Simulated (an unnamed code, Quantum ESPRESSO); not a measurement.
# In2O2, 1 layer: capacitance across a vacuum gap, part 2 of 5

How does the Fermi level of In2O2, 1 layer move as charge is added against a counter-electrode?

Quantum ESPRESSO 7.5; plane-wave DFT, PBE, GBRV ultrasoft pseudopotentials; geometry by the unnamed code with PAW datasets.

So far: The starting structure; Geometry from the unnamed code.

## (3) Ground state: charge -0.0281 e

ESM with bc3 puts vacuum below and a metal electrode at the cell's upper end, z = c/2, which holds the counter charge and sets the zero of potential. tot_charge counts missing electrons, so a negative value adds electrons. The energies and forces that the log prints for charged cells are not used here.

Level of this step: plane-wave DFT, PBE, GBRV ultrasoft pseudopotentials (Quantum ESPRESSO 7.5).

File q0.in:

```
&control
  prefix = 'q0'
  outdir = './out'
  pseudo_dir = './pseudo'
  calculation = 'scf'
  tprnfor = .true.
/
&system
  ibrav = 0
  nat = 4
  ntyp = 2
  ecutwfc = 40
  ecutrho = 200
  occupations = 'smearing'
  smearing = 'fd'
  degauss = 0.004
  assume_isolated = 'esm'
  esm_bc = 'bc3'
  tot_charge = -0.0281
/
&electrons
  conv_thr = 1e-08
  mixing_beta = 0.4
  electron_maxstep = 120
  mixing_mode = 'local-TF'
/
ATOMIC_SPECIES
  O   15.9990  o_pbe_v1.2.uspp.F.UPF
  In  114.8180  in_pbe_v1.4.uspp.F.UPF
CELL_PARAMETERS angstrom
  3.44925392367647 0.00000000000000 0.00000000000000
  -1.72462696183824 2.98714152200698 0.00000000000000
  0.00000000000000 0.00000000000000 20.67363734690000
ATOMIC_POSITIONS crystal
  O   0.333333333333 0.666666666667 -0.010489371219
  In  -0.000000000000 -0.000000000000 0.027625691806
  In  -0.000000000000 -0.000000000000 0.165857379791
  O   0.333333333333 0.666666666667 0.203972498202
K_POINTS automatic
  24 24 1 0 0 0
```

Run with:

```sh
> OMP_NUM_THREADS=1 mpirun -n 4 pw.x -nk 4 -in q0.in > q0.out
```

The log of the run:

```text
Program PWSCF v.7.5 starts
[citation notice left out]

     Parallel version (MPI & OpenMP), running on       4 processor cores
     Number of MPI processes:                 4
     Threads/MPI process:                     1

     MPI processes distributed on     1 nodes
[...]
Current dimensions of program PWSCF are:
     Max number of different atomic species (ntypx) = 10
     Max number of k-points (npk) =  40000
     Max angular momentum in pseudopotentials (lmaxx) =  4
     Message from routine setup:
     using ibrav=0 with symmetry is DISCOURAGED, use correct ibrav instead

     K-points division:     npool     =       4
     Subspace diagonalization in iterative solution of the eigenvalue problem:
     a serial algorithm will be used

     G-vector sticks info
     --------------------
     sticks:   dense  smooth     PW     G-vecs:    dense   smooth      PW
     Sum         583     475    151                68809    49015    8265

     Using Slab Decomposition

     bravais-lattice index     =            0
     lattice parameter (alat)  =       6.5181  a.u.
     unit-cell volume          =    1437.4557 (a.u.)^3
     number of atoms/cell      =            4
     number of atomic types    =            2
     number of electrons       =        38.03
     number of Kohn-Sham states=           23
     kinetic-energy cutoff     =      40.0000  Ry
     charge density cutoff     =     200.0000  Ry
     scf convergence threshold =      1.0E-08
     mixing beta               =       0.4000
     number of iterations used =            8  local-TF  mixing
     Exchange-correlation=  SLA  PW   PBX  PBC
                           (   1   4   3   4   0   0   0)

     Effective Screening Medium Method
     =================================
     Boundary Conditions: Vacuum-Slab-Metal
     total charge in unit cell        =  -0.0281
     grid points for fit at edges     =        4

     celldm(1)=   6.518145  celldm(2)=   0.000000  celldm(3)=   0.000000
     celldm(4)=   0.000000  celldm(5)=   0.000000  celldm(6)=   0.000000

     crystal axes: (cart. coord. in units of alat)
               a(1) = (   1.000000   0.000000   0.000000 )
               a(2) = (  -0.500000   0.866025   0.000000 )
               a(3) = (   0.000000   0.000000   5.993655 )

     reciprocal axes: (cart. coord. in units 2 pi/alat)
               b(1) = (  1.000000  0.577350 -0.000000 )
               b(2) = (  0.000000  1.154701  0.000000 )
               b(3) = (  0.000000 -0.000000  0.166843 )

     PseudoPot. # 1 for O  read from file:
     ./pseudo/o_pbe_v1.2.uspp.F.UPF
     Pseudo is Ultrasoft + core correction, Zval =  6.0
     Generated by new atomic code, or converted to UPF format
     Using radial grid of  737 points,  5 beta functions with:
                l(1) =   0
                l(2) =   0
                l(3) =   1
                l(4) =   1
                l(5) =   2
     Q(r) pseudized with  8 coefficients,  rinner =    0.900   0.900   0.900
                                                       0.900   0.900

     PseudoPot. # 2 for In read from file:
     ./pseudo/in_pbe_v1.4.uspp.F.UPF
     Pseudo is Ultrasoft + core correction, Zval = 13.0
     Generated by new atomic code, or converted to UPF format
     Using radial grid of  889 points,  6 beta functions with:
                l(1) =   0
                l(2) =   0
                l(3) =   1
                l(4) =   1
                l(5) =   2
                l(6) =   2
     Q(r) pseudized with  6 coefficients,  rinner =    1.400   1.400   1.400
                                                       1.400   1.400

     atomic species   valence    mass     pseudopotential
     O                 6.00    15.99900     O ( 1.00)
     In               13.00   114.81800     In( 1.00)

      6 Sym. Ops. (no inversion) found

   Cartesian axes

     site n.     atom                  positions (alat units)
         1        O      tau(   1) = (  -0.0000000   0.5773503  -0.0628697  )
         2        In     tau(   2) = (   0.0000000   0.0000000   0.1655789  )
         3        In     tau(   3) = (   0.0000000   0.0000000   0.9940919  )
         4        O      tau(   4) = (  -0.0000000   0.5773503   1.2225407  )

     number of k points=    61  Fermi-Dirac smearing, width (Ry)=  0.0040
                       cart. coord. in units 2pi/alat
        k(    1) = (   0.0000000   0.0000000   0.0000000), wk =   0.0034722
        k(    2) = (   0.0000000   0.0481125   0.0000000), wk =   0.0208333
        k(    3) = (   0.0000000   0.0962250   0.0000000), wk =   0.0208333
        k(    4) = (   0.0000000   0.1443376   0.0000000), wk =   0.0208333
        k(    5) = (   0.0000000   0.1924501   0.0000000), wk =   0.0208333
        k(    6) = (   0.0000000   0.2405626   0.0000000), wk =   0.0208333
        k(    7) = (   0.0000000   0.2886751   0.0000000), wk =   0.0208333
        k(    8) = (   0.0000000   0.3367877   0.0000000), wk =   0.0208333
        k(    9) = (   0.0000000   0.3849002   0.0000000), wk =   0.0208333
        k(   10) = (   0.0000000   0.4330127   0.0000000), wk =   0.0208333
[...]
k(   61) = (   0.3333333   0.5773503   0.0000000), wk =   0.0069444

     Dense  grid:    68809 G-vectors     FFT dimensions: (  30,  30, 180)

     Smooth grid:    49015 G-vectors     FFT dimensions: (  27,  27, 160)

     Initial potential from superposition of free atoms

     starting charge      35.0000, renormalised to      38.0281

     negative rho (up, down):  4.413E-04 0.000E+00
     Starting wfcs are   26 randomized atomic wfcs

     Self-consistent Calculation

     iteration #  1     ecut=    40.00 Ry     beta= 0.40
     Davidson diagonalization with overlap
     ethr =  1.00E-02,  avg # of iterations =  5.6

     negative rho (up, down):  4.652E-03 0.000E+00

     total energy              =    -332.03918763 Ry
     estimated scf accuracy    <       2.25012051 Ry

     iteration #  2     ecut=    40.00 Ry     beta= 0.40
[...]
negative rho (up, down):  3.516E-02 0.000E+00

[...]
total energy              =    -331.01361046 Ry
     estimated scf accuracy    <       1.38231783 Ry

     iteration #  3     ecut=    40.00 Ry     beta= 0.40
[...]
c_bands:  1 eigenvalues not converged
     c_bands:  1 eigenvalues not converged
     c_bands:  1 eigenvalues not converged
[...]
negative rho (up, down):  9.946E-03 0.000E+00

[...]
total energy              =    -331.59634028 Ry
     estimated scf accuracy    <       0.00065926 Ry

     iteration # 12     ecut=    40.00 Ry     beta= 0.40
[...]
c_bands:  1 eigenvalues not converged
     c_bands:  2 eigenvalues not converged
     c_bands:  1 eigenvalues not converged
     c_bands:  2 eigenvalues not converged
     c_bands:  2 eigenvalues not converged
     c_bands:  2 eigenvalues not converged
     c_bands:  2 eigenvalues not converged
     c_bands:  2 eigenvalues not converged
     c_bands:  2 eigenvalues not converged
     c_bands:  2 eigenvalues not converged
     c_bands:  1 eigenvalues not converged
     c_bands:  1 eigenvalues not converged
     c_bands:  2 eigenvalues not converged
     c_bands:  2 eigenvalues not converged
     c_bands:  2 eigenvalues not converged
[...]
negative rho (up, down):  1.011E-02 0.000E+00

[...]
total energy              =    -331.59700104 Ry
     estimated scf accuracy    <       0.00074287 Ry

     iteration # 13     ecut=    40.00 Ry     beta= 0.40
[...]
c_bands:  1 eigenvalues not converged
     c_bands:  2 eigenvalues not converged
     c_bands:  1 eigenvalues not converged
     c_bands:  1 eigenvalues not converged
[...]
negative rho (up, down):  8.077E-03 0.000E+00

[...]
total energy              =    -331.59697633 Ry
     estimated scf accuracy    <       0.00086598 Ry

     iteration # 14     ecut=    40.00 Ry     beta= 0.40
[...]
c_bands:  1 eigenvalues not converged
     c_bands:  1 eigenvalues not converged
     c_bands:  2 eigenvalues not converged
     c_bands:  2 eigenvalues not converged
     c_bands:  1 eigenvalues not converged
[...]
negative rho (up, down):  7.718E-03 0.000E+00

[...]
total energy              =    -331.59652878 Ry
     estimated scf accuracy    <       0.00114642 Ry

[...]
iteration # 22     ecut=    40.00 Ry     beta= 0.40
[...]
c_bands:  1 eigenvalues not converged
     c_bands:  1 eigenvalues not converged
     c_bands:  1 eigenvalues not converged
     c_bands:  1 eigenvalues not converged
     c_bands:  1 eigenvalues not converged
     c_bands:  1 eigenvalues not converged
     c_bands:  1 eigenvalues not converged
     c_bands:  1 eigenvalues not converged
     c_bands:  1 eigenvalues not converged
[...]
negative rho (up, down):  3.227E-04 0.000E+00

[...]
total energy              =    -331.59268941 Ry
     estimated scf accuracy    <       0.00000285 Ry

     iteration # 23     ecut=    40.00 Ry     beta= 0.40
[...]
c_bands:  1 eigenvalues not converged
[...]
negative rho (up, down):  3.678E-04 0.000E+00

[...]
total energy              =    -331.59281543 Ry
     estimated scf accuracy    <       0.00000319 Ry

     iteration # 24     ecut=    40.00 Ry     beta= 0.40
[...]
negative rho (up, down):  2.870E-04 0.000E+00

[...]
total energy              =    -331.59290514 Ry
     estimated scf accuracy    <       0.00000099 Ry

     iteration # 25     ecut=    40.00 Ry     beta= 0.40
[...]
negative rho (up, down):  2.575E-04 0.000E+00

[...]
total energy              =    -331.59288115 Ry
     estimated scf accuracy    <       0.00000110 Ry

     iteration # 26     ecut=    40.00 Ry     beta= 0.40
[...]
negative rho (up, down):  2.654E-04 0.000E+00

[...]
total energy              =    -331.59289593 Ry
     estimated scf accuracy    <       0.00000025 Ry

     iteration # 27     ecut=    40.00 Ry     beta= 0.40
[...]
negative rho (up, down):  2.686E-04 0.000E+00

[...]
total energy              =    -331.59286883 Ry
     estimated scf accuracy    <       0.00000005 Ry

     iteration # 28     ecut=    40.00 Ry     beta= 0.40
[...]
negative rho (up, down):  2.687E-04 0.000E+00

[...]
total energy              =    -331.59287021 Ry
     estimated scf accuracy    <       0.00000002 Ry

     iteration # 29     ecut=    40.00 Ry     beta= 0.40
[...]
negative rho (up, down):  2.679E-04 0.000E+00

[...]
End of self-consistent calculation

          k = 0.0000 0.0000 0.0000 (  6211 PWs)   bands (ev):

   -21.4538 -21.3730 -17.3112 -17.3112 -17.2494 -17.2494 -17.2378 -17.0442
   -17.0442 -16.8732 -16.8732 -16.7477  -9.5047  -6.6545  -5.5161  -5.5161
    -5.4269  -5.4269  -4.5323  -3.4270  -0.5252   0.9834   2.1767

          k = 0.0000 0.0481 0.0000 (  6207 PWs)   bands (ev):

   -21.4511 -21.3704 -17.3196 -17.3067 -17.2496 -17.2447 -17.2159 -17.0457
   -17.0441 -16.8775 -16.8736 -16.7392  -9.4856  -6.6672  -5.5928  -5.5313
    -5.4998  -5.4417  -4.4961  -3.3324  -0.4702   1.0117   2.2005

          k = 0.0000 0.0962 0.0000 (  6203 PWs)   bands (ev):

   -21.4433 -21.3629 -17.3335 -17.2937 -17.2372 -17.2310 -17.1752 -17.0492
   -17.0440 -16.8879 -16.8748 -16.7166  -9.4304  -6.7166  -5.7835  -5.6748
    -5.5759  -5.4849  -4.4138  -3.0862  -0.3139   1.1000   2.2746

          k = 0.0000 0.1443 0.0000 (  6195 PWs)   bands (ev):

   -21.4314 -21.3514 -17.3428 -17.2736 -17.2134 -17.2093 -17.1314 -17.0479
   -17.0428 -16.9002 -16.8763 -16.6842  -9.3458  -6.8354  -6.0294  -5.8570
    -5.6467  -5.5534  -4.3212  -2.7518  -0.0796   1.2457   2.3951

          k = 0.0000 0.1925 0.0000 (  6185 PWs)   bands (ev):

   -21.4167 -21.3373 -17.3450 -17.2492 -17.1812 -17.1808 -17.1088 -17.0391
   -17.0174 -16.9108 -16.8779 -16.6451  -9.2446  -7.0508  -6.2953  -5.9655
    -5.7390  -5.6423  -4.2341  -2.3719   0.1961   1.4494   2.5617

          k = 0.0000 0.2406 0.0000 (  6171 PWs)   bands (ev):

   -21.4007 -21.3219 -17.3410 -17.2238 -17.1495 -17.1454 -17.1101 -17.0307
   -16.9532 -16.9155 -16.8788 -16.6015  -9.1473  -7.3434  -6.5419  -5.9947
    -5.8465  -5.7451  -4.1569  -1.9701   0.4505   1.7025   2.7608

[...]
the Fermi energy is    -3.2265 ev

!    total energy              =    -331.59287184 Ry
     estimated scf accuracy    <          8.9E-09 Ry
     smearing contrib. (-TS)   =      -0.00010253 Ry
     internal energy E=F+TS    =    -331.59276932 Ry

     The total energy is F=E-TS. E is the sum of the following terms:
     one-electron contribution =  -13756.37836902 Ry
     hartree contribution      =    6892.12321505 Ry
     xc contribution           =     -90.22665971 Ry
     ewald contribution        =    6622.88904436 Ry

     convergence has been achieved in  29 iterations

     negative rho (up, down):  2.679E-04 0.000E+00

     Forces acting on atoms (cartesian axes, Ry/au):

     atom    1 type  1   force =     0.00000000    0.00000000    0.00317728
     atom    2 type  2   force =     0.00000000    0.00000000   -0.00361170
     atom    3 type  2   force =     0.00000000   -0.00000000   -0.00287476
     atom    4 type  1   force =     0.00000000    0.00000000    0.00353653

     Total force =     0.006627     Total SCF correction =     0.000369

[...]
=------------------------------------------------------------------------------=
   JOB DONE.
=------------------------------------------------------------------------------=
[...]
```

This step gave:

- Fermi energy: -3.227 eV
- vacuum line at the lower end of the cell, over the Fermi level: 5.962 eV
- slope of the potential above: -0.4935 eV/Å
- vacuum line at the upper end of the cell, over the Fermi level: 3.226 eV

Electrostatic potential energy of an electron; zero at the Fermi level. Table of potential energy, planar mean by z:

```
z (Å)  potential energy, planar mean (eV)
  -10                                5.96
   -9                                5.96
   -8                                5.96
   -7                                5.96
   -6                                5.96
   -5                                5.96
   -4                                5.96
   -3                                5.96
   -2                                5.90
   -1                                4.37
    0                               -12.5
    1                               -9.53
    2                                2.34
    3                               -9.55
    4                               -12.6
    5                                4.13
    6                                5.29
    7                                4.87
    8                                4.38
    9                                3.89
   10                                3.39
```

The run needed 29 iterations to bring the estimated error under 1e-08 Ry.

Inside the slab this potential holds the local part of the pseudopotentials, which can be repulsive at the nuclei; only its value in the vacuum has a meaning of its own.

Gauss's law asks for a slope of 180.95 q/A = -0.493 eV/Å in the gap; the run gives -0.494.

## (4) SCF with pw.x: charge -0.0141 e

The charge is stepped; where the run before has converged, its density is the start.

q1.in, as its differences from the input of step 3:

```diff
@@ -1,3 +1,3 @@
 &control
-  prefix = 'q0'
+  prefix = 'q1'
   outdir = './out'
@@ -18,3 +18,3 @@
   esm_bc = 'bc3'
-  tot_charge = -0.0281
+  tot_charge = -0.0141
 /
@@ -25,2 +25,3 @@
   mixing_mode = 'local-TF'
+  startingpot = 'file'
 /
```

Run with:

```sh
> cp -r out/q0.save out/q1.save
> OMP_NUM_THREADS=1 mpirun -n 4 pw.x -nk 4 -in q1.in > q1.out
```

The log of the run:

```text
[banner, memory and clock lines left out]
Program PWSCF v.7.5 starts
[...]
Message from routine setup:
[...]
number of electrons       =        38.01
     number of Kohn-Sham states=           23
     kinetic-energy cutoff     =      40.0000  Ry
     charge density cutoff     =     200.0000  Ry
[...]
number of k points=    61  Fermi-Dirac smearing, width (Ry)=  0.0040
[...]
Dense  grid:    68809 G-vectors     FFT dimensions: (  30,  30, 180)
[...]
The initial density is read from file :
[...]
negative rho (up, down):  2.678E-04 0.000E+00
     Starting wfcs are   26 randomized atomic wfcs
[...]
negative rho (up, down):  2.023E-04 0.000E+00
[...]
estimated scf accuracy    <       0.01179819 Ry
[...]
negative rho (up, down):  2.526E-04 0.000E+00
[...]
estimated scf accuracy    <       0.00527271 Ry
[...]
negative rho (up, down):  4.889E-04 0.000E+00
[...]
estimated scf accuracy    <       0.00123999 Ry
[...]
negative rho (up, down):  4.131E-04 0.000E+00
[...]
estimated scf accuracy    <       0.00013051 Ry
[...]
negative rho (up, down):  2.654E-04 0.000E+00
[...]
estimated scf accuracy    <       0.00010527 Ry
[...]
negative rho (up, down):  1.497E-04 0.000E+00
[...]
estimated scf accuracy    <       0.00004931 Ry
[...]
negative rho (up, down):  1.432E-04 0.000E+00
[...]
estimated scf accuracy    <       0.00001921 Ry
[...]
negative rho (up, down):  1.102E-04 0.000E+00
[...]
estimated scf accuracy    <       0.00000848 Ry
[...]
negative rho (up, down):  8.488E-05 0.000E+00
[...]
estimated scf accuracy    <       0.00000410 Ry
[...]
negative rho (up, down):  9.656E-05 0.000E+00
[...]
estimated scf accuracy    <       0.00000290 Ry
[...]
negative rho (up, down):  1.887E-04 0.000E+00
[...]
estimated scf accuracy    <       0.00000235 Ry
[...]
negative rho (up, down):  1.618E-04 0.000E+00
[...]
estimated scf accuracy    <       0.00000208 Ry
[...]
negative rho (up, down):  2.140E-04 0.000E+00
[...]
estimated scf accuracy    <       0.00000039 Ry
[...]
negative rho (up, down):  2.249E-04 0.000E+00
[...]
estimated scf accuracy    <       0.00000015 Ry
[...]
negative rho (up, down):  2.358E-04 0.000E+00
[...]
estimated scf accuracy    <       0.00000014 Ry
[...]
negative rho (up, down):  2.573E-04 0.000E+00
[...]
estimated scf accuracy    <       0.00000003 Ry
[...]
negative rho (up, down):  2.598E-04 0.000E+00
[...]
estimated scf accuracy    <       0.00000002 Ry
[...]
negative rho (up, down):  2.737E-04 0.000E+00
[...]
estimated scf accuracy    <       0.00000001 Ry
[...]
negative rho (up, down):  2.728E-04 0.000E+00
[...]
estimated scf accuracy    <       0.00000001 Ry
[...]
negative rho (up, down):  2.763E-04 0.000E+00
[...]
the Fermi energy is    -4.6565 ev
!    total energy              =    -331.58881432 Ry
     estimated scf accuracy    <          2.3E-09 Ry
     smearing contrib. (-TS)   =      -0.00008547 Ry
     internal energy E=F+TS    =    -331.58872885 Ry
[...]
one-electron contribution =  -13752.65021450 Ry
     hartree contribution      =    6888.39168938 Ry
     xc contribution           =     -90.21924809 Ry
     ewald contribution        =    6622.88904436 Ry
     convergence has been achieved in  20 iterations
     negative rho (up, down):  2.763E-04 0.000E+00
[...]
Total force =     0.003737     Total SCF correction =     0.000155
[...]
```

Numbers from this step:

| Property | Result |
| --- | --- |
| Fermi energy | -4.657 eV |
| vacuum line at the lower end of the cell, over the Fermi level | 6.032 eV |
| slope of the potential above | -0.2477 eV/Å |
| vacuum line at the upper end of the cell, over the Fermi level | 4.656 eV |

The electrode's potential over the Fermi level goes from 3.226 to 4.656 eV, the far face's from 5.962 to 6.032 eV.

[end of part 2 of 5]

[Logs are printed without paths, hosts, clocks, repeated set-up lines and the standing remarks that a program may print on its own settings, such as how far it seeks lower states.]

[Hosts, paths, dates, database ids (printed as entryN), source tags and the programs' standing remarks are cut or masked in the printed files.]

[Maps of the electrostatic potential energy from the unnamed code leave out the sawtooth potential of an applied field or a dipole correction, so their vacuum need not be flat; planar profiles and work functions include it.]
